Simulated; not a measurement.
# How the smearing shapes the phonons of Zn-Ti-Zn stack of (111) layers

Aim: see how the phonons of Zn-Ti-Zn stack of (111) layers along the first symmetry line respond to the electronic smearing. The first relaxation steps of the session are not shown, so no cell shown is the starting entry, unless a step says so.

Main program and level: unnamed code; DFT PBEsol, scalar-relativistic, plane waves, PAW.

### 1. The cell after earlier relaxation steps

The cell holds 3 atoms: 2 Zn and 1 Ti. Its edges and angles: a = 2.606 Å, b = 2.606 Å, c = 33.345 Å, α = 90.0°, β = 90.0°, γ = 120.0°. Vacuum lies along c.

### 2. Relaxing tightly for phonons

Residual forces and stress shift phonon frequencies, so the cell is relaxed again, with tight thresholds and the mesh and smearing of this input. Earlier relaxation steps are not shown.

File input.yaml:

```yaml
crystal:
  lattice:
    - [2.606319854, 2.5743e-06, 0.0]
    - [-1.3031621564, 2.2571379168, 0.0]
    - [0.0, 0.0, 33.3453454395]
  atoms:
    - { symbol: Zn, position: [0.0, 0.0, 0.1627063546] }
    - { symbol: Ti, position: [0.3333333333, 0.6666666667, 0.2365048224] }
    - { symbol: Zn, position: [0.6666666667, 0.3333333333, 0.3103032901] }
  periodic: [true, true, false]
kpoints:
  mp_grid: { grid: [12, 12, 1] }
hamiltonian:
  xc: pbesol
scf:
  occupations: { method: methfessel_paxton, width: 0.2 }
output:
  forces: true
  stress: true
  eigenvalues: true
  write_density: true
  write_potential: true
  elf: true
  volumetric_format: npy
relax:
  adjacent_minimum: "off"
  f_tol: 0.001
  max_steps: 60
  cell: { stress_2d_tol: 0.002 }
```

Launch:

```console
$ dft run input.yaml --threads 4 --pin off --max-ram 8192MiB --backend cpu --events-out ev --progress --plain --runs-dir out
```

Numbers of over 12 decimals in the logs are rounded to 6 here.

The log of the run:

```text
[the first part of the log is left out]
  E_paw        = -4597.939246  (= ΣΔE_a)
  E_vpaw       = -952.087562  (= ΣTr[D̂ρ^β])
  E_aug_tail   = -0.000619  (compensation charges beyond the density's cutoff)
  E_ewald      = 56328.905937
  E_core_change = 1.734094  (= ΣΔE_core)
  E_smearing   = 0.002004  (= −TS)
  E_closure    = -0.000000  (closes the sum)
  Σ components = -9034.815546   (vs F -9034.815546, Δ=0.00e0)
--- Forces (eV/Å), atoms counted from 1 ---
  atom   1  Zn     0.00000000     0.00000000     0.00004712
  atom   2  Ti    -0.00000000     0.00000000     0.00000000
  atom   3  Zn    -0.00000000    -0.00000000    -0.00004712
  max |Σ_I F_I| component: 2.31e-18 eV/Å
--- 2D stress c σ (N/m, compression-positive) ---
        0.000469      -0.000000      -0.000000
       -0.000000       0.000469      -0.000000
       -0.000000      -0.000000       0.000000
  P = ½ c Tr σ = 0.0005 N/m
--- Band table (eV; the first three rows and the last of 19) ---
  k-point 0: bands = ["-61.1879", "-37.5981", "-36.7901", "-36.7901", "-13.8946", "-13.6445", "-12.3113", "-12.2124", "-12.2124", "-12.2112", "-12.2112", "-11.7881", "-11.6687", "-11.6687", "-11.6657", "-11.6657", "-8.6716", "-6.2420", "-6.0810", "-3.7197", "-3.7197", "-1.3695"]
  k-point 1: bands = ["-61.1689", "-37.5820", "-36.8878", "-36.8112", "-13.6935", "-13.4686", "-12.2599", "-12.2405", "-12.2397", "-12.1597", "-12.1584", "-11.7860", "-11.7198", "-11.6924", "-11.6782", "-11.6753", "-8.4111", "-6.0833", "-5.8708", "-3.9286", "-3.5154", "-1.6108"]
  k-point 2: bands = ["-61.1167", "-37.5379", "-37.1503", "-36.8686", "-13.1742", "-13.0362", "-12.2833", "-12.2827", "-12.1542", "-12.0129", "-12.0117", "-11.9324", "-11.7708", "-11.7042", "-11.7012", "-11.5221", "-7.6943", "-5.7131", "-5.3360", "-4.3525", "-2.9308", "-1.9430"]
  k-point 18: bands = ["-60.8601", "-37.7543", "-37.7543", "-37.3234", "-12.2811", "-12.2393", "-12.2393", "-12.2325", "-12.1586", "-12.1586", "-12.1497", "-12.1472", "-11.8554", "-11.8554", "-5.5626", "-5.5626", "-5.1600", "-5.1600", "-4.1231", "-2.5310", "-1.7845", "-1.7845"]
--- Relaxed structure (4 steps of the walk, 4 accepted, 1 SCFs on fresh bases) ---
  F+E_penalty+E_count = -9034.81554560 eV   max|allowed force component| = 4.712e-5 eV/Å   (the final SCF, on the basis selected at the relaxed cell)
  cell:  # Å, volume = 195.8362 Å³
    - [2.604135, 2.5721370411304e-6, 0]
    - [-1.302070, 2.255246, 0]
    - [0, 0, 33.3453454395]
  atoms:
    - { symbol: Zn, position: [0, 0, 0.162650] }
    - { symbol: Ti, position: [0.333333, 0.666667, 0.236505] }
    - { symbol: Zn, position: [0.666667, 0.333333, 0.310360] }
```

Elapsed: 9.8 s, on 4 threads of Arm Neoverse V2, shared host; peak memory 0.6 GiB; 37 s of CPU time.

Little changed from the start: no atom moved by 0.005 Å and no cell edge by 0.1 %.

This step gave:

| Property | Result |
| --- | --- |
| metallic on mesh | yes |
| gap on the k-mesh | 0 eV |

Electrostatic potential energy in the ca plane at fractional y = 0.000, with atoms of Zn within 0.2 Å of it. With pseudopotentials it is smooth inside the atoms' cores, unlike the true potential.

Ten even steps from '0' (-36 eV) to '9' (0 eV), each cell a mean:
```
99999999999961000488877889988899999999999999
99999999999984102688766789887789999999999999
99999999999987556887633678864578999999999999
99999999999998888887422478852368999999999999
99999999999998778887522578853478999999999999
99999999999985224788755788876689999999999999
99999999999972000588877889988889999999999999
99999999999960000488888899998899999999999999
```
Columns run along c (16.0 Å, from fractional 0.00 to 0.48 of the cell; values clipped at the 3rd and 97th percentile), rows up along a (2.6 Å). Atoms in or near the plane, at fractional coordinates: Zn at (0.16, 0.00).

Valence density in the ca plane at fractional y = 0.000, with atoms of Zn within 0.2 Å of it. It is the smooth field of the valence electrons, not physical close to the nuclei.

Values in e/Å³, 5 rows by 16 columns, each cell a mean:
```
 0  0  0  0  0  9  1  0  0  0  0  0  0  0  0  0
 0  0  0  0  0  1  0  0  0  0  0  0  0  0  0  0
 0  0  0  0  0  0  0  1  1  0  1  0  0  0  0  0
 0  0  0  0  0  1  0  0  0  0  0  0  0  0  0  0
 0  0  0  0  0 17  1  0  0  0  0  0  0  0  0  0
```
Columns run along c (16.0 Å, from fractional 0.00 to 0.48 of the cell), rows up along a (2.6 Å). Atoms in or near the plane, at fractional coordinates: Zn at (0.16, 0.00).

ELF in the ca plane at fractional y = 0.000, with atoms of Zn within 0.2 Å of it. It is the smooth field of the valence electrons, not physical close to the nuclei.

Ten even steps from '0' (0.00) to '9' (0.51), each cell a mean:
```
00000000124432001469766777666777642100000000
00000000124443213465433356644456542100000000
00000000124554444553355335544445542100000000
00000000124676656642488425543344542100000000
00000000124565445552377335543344542100000000
00000000124544323464344346544445542100000000
00000000124432001467654567655667642100000000
00000000124431000369988887667787642100000000
```
Columns run along c (16.0 Å, from fractional 0.00 to 0.48 of the cell), rows up along a (2.6 Å). Atoms in or near the plane, at fractional coordinates: Zn at (0.16, 0.00).

### 3. Phonons along a line: Fermi–Dirac smearing of 0.1 eV

Each wavevector is solved by itself, so no interpolation smooths a dip of the branch.

File input.yaml:

```yaml
crystal:
  lattice:
    - [2.604135363, 2.5721e-06, 0.0]
    - [-1.3020699091, 2.2552460932, 0.0]
    - [0.0, 0.0, 33.3453454395]
  atoms:
    - { symbol: Zn, position: [0.0, 0.0, 0.1626498347] }
    - { symbol: Ti, position: [0.3333333333, 0.6666666667, 0.2365048224] }
    - { symbol: Zn, position: [0.6666666667, 0.3333333333, 0.31035981] }
  periodic: [true, true, false]
kpoints:
  mp_grid: { grid: [18, 18, 1] }
hamiltonian:
  xc: pbesol
scf:
  occupations: { method: fermi_dirac, width: 0.1 }
output:
  eigenvalues: true
phonons:
  method: dfpt
  qpoints:
    - [0, 0, 0]
    - [0.166666667, 0.0, 0.0]
    - [0.333333333, 0.0, 0.0]
    - [0.5, 0.0, 0.0]
```

The log of the run:

```text
Warning: crystal.symmetry: narrowed to the stabiliser of the run's FFT grids — unitary ops 12 → 6. A phonons.method: dfpt run fills in the rows of the dynamical matrix that it does not solve by its symmetry operations, which is exact only for operations that map its FFT grids onto themselves: filled in by any other, the frequencies could depend on the order in which like atoms are typed, or, by more than the grids' own error, on where the crystal sits among the grids' points. Excluded: 6 operations. The run can therefore solve more perturbations, solve them on more k-points, or both, and cost more. [rest of the remark cut]
The run solves and reports these wavevectors of phonons.qpoints, in the list's order, at another value: [0.166666667, 0.0, 0.0] as [0.166667, 0.0, 0.0], [0.333333333, 0.0, 0.0] as [0.333333, 0.0, 0.0].
[...]
Crystal: 3 atoms, lattice volume = 195.836 Å³
Basis set: ecut = 420 eV, 3921 PW (Γ), exchange–correlation on 36×36×450 points (8 copies of the dense FFT grid, shifted against one another)
Bands: 22, of which v1, the nominal top of the filled ones, is band 18 counted from 1 (17 counted from 0)
Symmetry: 12 space group operations
k-points: 37 of 324 (irreducible under 6 space group operations, time reversal used)
[...]
SCF iter   1: F=—  HF=-9034.882389 eV  |F-HF|=—  |Δ(HF+E_count)|=         —  Δρ=5.11e-3  dr2=2.61e-1  ethr=1.77e-3  ⟨swp⟩=14.4  Hψ=6919  notcnv=0
[...]
SCF iter  12: F=-9034.856361 eV  HF=-9034.856361 eV  |F-HF|=6.00e-11  |Δ(HF+E_count)|=  1.40e-10  Δρ=3.06e-8  dr2=1.15e-12  ethr=1.00e-12  ⟨swp⟩=9.1  Hψ=5650  notcnv=0
SCF 1 converged in 12 iterations: F = -9034.856361 eV  dr2 = 1.15e-12
[...]
NSCF: frozen V_eff on 37 k-points
WARN: eigensolver did not converge in 18 slots of this pass, the one above among them; of largest residual over every band (k=27): 1 band(s) unlocked (lowest unlocked band 21, counted from 0; max residual 3.16e-3 eV among the unlocked bands, 3.16e-3 eV over every band); of lowest unlocked band (k=1): band 21
[...]
DFPT response loops at q = (0, 0, 0) (fractional): preconditioner auto → none (partly filled bands, converged f_vac=0.728); β = 0.50; Broyden in place of MSR1
[...]
SCF converged after 12 iterations
Free energy (F): -9034.856361 eV
[...]
Internal energy: -9034.769000 eV  (E = F + TS)
E sigma→0 (E₀):  -9034.812681 eV
Entropy (-TS):   -0.087361 eV (-29.120 meV/atom)
Fermi energy:    -5.031490 eV
[...]
--- Band table (eV; the first three rows and the last of 37) ---
  k-point 0: bands = [... 14 lower, -11.7139, -11.7139, -8.6740, -6.2696, -6.0913, -3.6949, -3.6949, -1.3630]
  k-point 1: bands = [... 14 lower, -11.7212, -11.7182, -8.5568, -6.1965, -5.9963, -3.7917, -3.6036, -1.4865]
  k-point 2: bands = [... 14 lower, -11.7306, -11.7080, -8.2168, -5.9976, -5.7267, -4.0446, -3.3351, -1.7368]
  k-point 36: bands = [... 14 lower, -5.5664, -5.5664, -5.1528, -5.1528, -4.1529, -2.5810, -1.8206, -1.8206]
--- Phonons (Γ-DFPT): 6 representative perturbations + reference (Σ response iterations 31) ---
  ASR residual: 7.239e-4 → 0.000e0 eV/Å²; symmetrization residual: 2.672e-5 eV/Å²
  The last average, over the group as it would stand without the narrowing to the FFT grids, took up to 2.117e-6 eV/Å² of the zone centre's force constants
  ASR residual per site (eV/Å²): 1.65e-5 7.24e-4 1.52e-5
  Γ frequencies (cm⁻¹): 0.00 0.00 0.00 50.06 50.06 98.24 98.24 99.99 175.41
  non-analytic LO–TO correction: not included (Born effective charges unavailable; polar crystals: no LO–TO splitting at Γ)
--- Phonons (arbitrary-q DFPT): 4 explicit q-points ---
  q = [0, 0, 0] (of the zone-centre solve; hermiticity 6.74e-6, symmetrization 3.37e-6, taken by the last average 5.34e-7): -0.00 -0.00 -0.00 50.06 50.06 98.24 98.24 99.99 175.41
  q = [0.166667, 0, 0] (6 solved perturbations in 1485 linear systems a pass and spin channel, the states on 324 of 324 k-point pairs; hermiticity 5.31e-6, symmetrization 1.62e-9, taken by the last average 9.96e-6): 33.85 49.20 76.95 84.11 96.62 113.59 117.26 161.77 172.75
[...]
sum rule: each row above includes the acoustic sum rule's correction from the zone centre's row sums; it moved no ω² by more than (2.03 cm⁻¹)²
```

Wall time 8.2 min (4 threads); peak memory 3.1 GiB.

Each wavevector solved by linear response. Table of frequency by |q| along the line; 7 of 9 lines:

```
|q| along the line (Å⁻¹)  mode 1 (cm⁻¹)  mode 2 (cm⁻¹)  mode 3 (cm⁻¹)  mode 4 (cm⁻¹)  mode 5 (cm⁻¹)  mode 6 (cm⁻¹)  mode 7 (cm⁻¹)
                   0.000              0              0              0           50.1           50.1           98.2           98.2
                   0.464           33.9           49.2           77.0           84.1           96.6            114            117
                   0.929           24.7           70.7           84.2            105            113            137            176
                   1.393           -116           75.4           90.1           92.4            110            127            165
```

(Continued in part 2 of 2.)

[Logs are printed without paths, hosts, clocks, repeated set-up lines and the standing remarks that a program may print on its own settings, such as how far it seeks lower states.]

[Hosts, paths, dates, database ids (printed as entryN), source tags and the programs' standing remarks are cut or masked in the printed files.]
